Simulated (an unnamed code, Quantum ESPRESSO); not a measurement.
### Mode couplings of AlCu in the L11 ordering in a second program

It takes space group R-3m (No. 166, trigonal). The conventional cell has a = 2.784 Å, b = 2.784 Å, c = 12.335 Å, α = 90.00°, β = 90.00°, γ = 120.00°. Al has 6 Cu at 2.61 Å and 6 Al at 2.78 Å nearest. Nearest to Cu lie 6 Al at 2.61 Å and 6 Cu at 2.78 Å. Farther neighbours are not listed.

* method: DFT PBE, scalar-relativistic, plane waves, PAW (and 1 further level or step)
* program: the unnamed code and Quantum ESPRESSO 7.5
* settings of one run: cutoff 420 eV, 6×6×6 k-mesh, Methfessel-Paxton occupations, smearing width 0.2 eV, 12×12×12 scattering mesh, electron occupations off, 2×2×2 q-mesh
* notes: The structure was built from a prototype and need not be the compound’s stable phase. The resistivity is not converged: the component that moves most changes by 13 % between the two finest meshes at 300 K. The structure is a hand-built model. In the run quoted no mode is imaginary at the wavevectors of the 2×2×2 mesh; wavevectors off that mesh are interpolated. Only scattering by harmonic phonons counts; impurities, grain boundaries and thermal expansion are left out. The structure was built by hand as an ordered model, and its stability against other phases was not tested.
* run: PBE, q 2×2×2, k 6×6×6, scattering 12×12×12 (Methfessel–Paxton smearing of 0.2 eV)
* coupling constant λ: 0.291
* log mean phonon energy ħω_log: 19.3 meV
* states at the Fermi level: 0.314 states/eV/spin/cell
* resistivity at 300 K, principal values: 4.82, 4.82, 5.74 μΩ cm
* Drude plasma energy: 8.24 eV
* resistivity times mean free path: 8.35 × 10⁻¹⁶ Ω m²
* change between its two finest scattering meshes: λ 8 %, resistivity at 300 K 13 %
* time of that run: 44 s
* coupling λ by Gaussian sums at 0.2 eV, Quantum ESPRESSO, GBRV, cutoff 707 eV, q 2×2×2, k 8×8×8: 0.219

On the last rung that gave a resistivity at the base settings (q 2×2×2, k 6×6×6, scattering 12×12×12), AlCu in the L11 ordering has λ = 0.29 and a phonon-limited resistivity of 5.12 μΩ cm at 300 K. Under gradient-corrected functionals ph.x can misplace modes where the density is low; no frozen-phonon run checks these frequencies.

Wall times in the study that this comes from, which may hold more runs than are used here (PBE, AlCu, 2 atoms), on shared hosts:

| program | run | k-mesh | cutoff | q-mesh | dense mesh | hardware | runs | wall time |
| --- | --- | --- | --- | --- | --- | --- | --- | --- |
| unnamed code | SCF | 9×9×9 | 420 eV | – | – | 4 threads of Arm Neoverse V2 | 1 | 0.56 s |
| unnamed code | cell relaxation | 12×12×12 | 420 eV | – | – | 4 threads of Arm Neoverse V2 | 2 | 2.3 to 6.8 s each |
| unnamed code | DFPT phonons and electron-phonon coupling | 6×6×6 | 420 eV | 2×2×2 | 12×12×12 | 4 threads of Arm Neoverse V2 | 1 | 44 s |

Each time is that of one step. Some steps read the files of earlier runs, which need not all be listed here.

[Hosts, paths, dates, database ids (printed as entryN), source tags and the programs' standing remarks are cut or masked in the printed files.]
